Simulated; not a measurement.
Entries from a set of simulations; values are calculated unless marked as measured. Some values are withheld and marked by numbers in brackets.

```cif
data_ta
_symmetry_space_group_name_H-M 'P 1'
_symmetry_Int_Tables_number 1
_cell_length_a 20.0800
_cell_length_b 16.1900
_cell_length_c 4.5586
_cell_angle_alpha 90.000
_cell_angle_beta 90.000
_cell_angle_gamma 90.000
_cell_volume 1481.99
loop_
_atom_site_label
_atom_site_type_symbol
_atom_site_fract_x
_atom_site_fract_y
_atom_site_fract_z
_atom_site_occupancy
Ta1 Ta 0.18070 0.50001 0.00000 1
Ta2 Ta 0.25143 0.36518 0.00000 1
Ta3 Ta 0.33951 0.22562 0.00000 1
Ta4 Ta 0.33293 0.50001 0.00000 1
Ta5 Ta 0.41678 0.35930 0.00000 1
Ta6 Ta 0.50000 0.21475 0.00000 1
Ta7 Ta 0.50000 0.50001 0.00000 1
Ta8 Ta 0.58322 0.35930 0.00000 1
Ta9 Ta 0.66049 0.22562 0.00000 1
Ta10 Ta 0.66707 0.50001 0.00000 1
Ta11 Ta 0.74857 0.36518 0.00000 1
Ta12 Ta 0.81930 0.50001 0.00000 1
Ta13 Ta 0.25277 0.50001 0.50000 1
Ta14 Ta 0.33436 0.35030 0.50000 1
Ta15 Ta 0.33436 0.64973 0.50000 1
Ta16 Ta 0.41969 0.21531 0.50000 1
Ta17 Ta 0.41514 0.50001 0.50000 1
Ta18 Ta 0.41969 0.78471 0.50000 1
Ta19 Ta 0.50000 0.35711 0.50000 1
Ta20 Ta 0.50000 0.64291 0.50000 1
Ta21 Ta 0.58031 0.21531 0.50000 1
Ta22 Ta 0.58486 0.50001 0.50000 1
Ta23 Ta 0.58031 0.78471 0.50000 1
Ta24 Ta 0.66564 0.35030 0.50000 1
Ta25 Ta 0.66564 0.64973 0.50000 1
Ta26 Ta 0.74723 0.50001 0.50000 1
Ta27 Ta 0.25143 0.63484 0.00000 1
Ta28 Ta 0.33951 0.77441 0.00000 1
Ta29 Ta 0.41678 0.64072 0.00000 1
Ta30 Ta 0.50000 0.78527 0.00000 1
Ta31 Ta 0.58322 0.64072 0.00000 1
Ta32 Ta 0.66049 0.77441 0.00000 1
Ta33 Ta 0.74857 0.63484 0.00000 1
_calc_subject 'Ta wire along [110], 33 atoms a period: bands along the axis'
_calc_method 'DFT PBE, plane waves, PAW; relaxation of a wire's period; PAW set soft_1 (and 1 further level or step)'
_calc_program 'unnamed code'
_calc_settings_of_one_run 'cutoff 420 eV, 1×1×18 k-mesh, Fermi-Dirac occupations, smearing width 0.05 eV, PAW set soft 1'
_calc_cost '2 runs, 21 min in all on 4 threads of Arm Neoverse V1, shared host (the runs of this entry)'
_calc_notes 'Values taken over the cell’s volume include its vacuum. Spin-orbit coupling is left out. Spin-orbit coupling is left out, which matters for the bands of heavy atoms.'
_calc_cell_length_pbe '4.559 Å'
_calc_ballistic_conductance_by_band_crossings_a_lower_bound_pbe '[1]'
```

Fill in the bracketed values.

[1] ballistic conductance by band crossings, a lower bound, PBE (Ta wire along [110], 33 atoms a period): 7 G₀. Under PBE the cell's length is 4.56 Å, and the bands cross the Fermi level 7 times between Γ and Z, which gives a perfect wire at least 7 G₀ (opposite crossings within one step of the path cancel in such a count).

[Logs are printed without paths, hosts, clocks, repeated set-up lines and the standing remarks that a program may print on its own settings, such as how far it seeks lower states.]

[Hosts, paths, dates, database ids (printed as entryN), source tags and the programs' standing remarks are cut or masked in the printed files.]
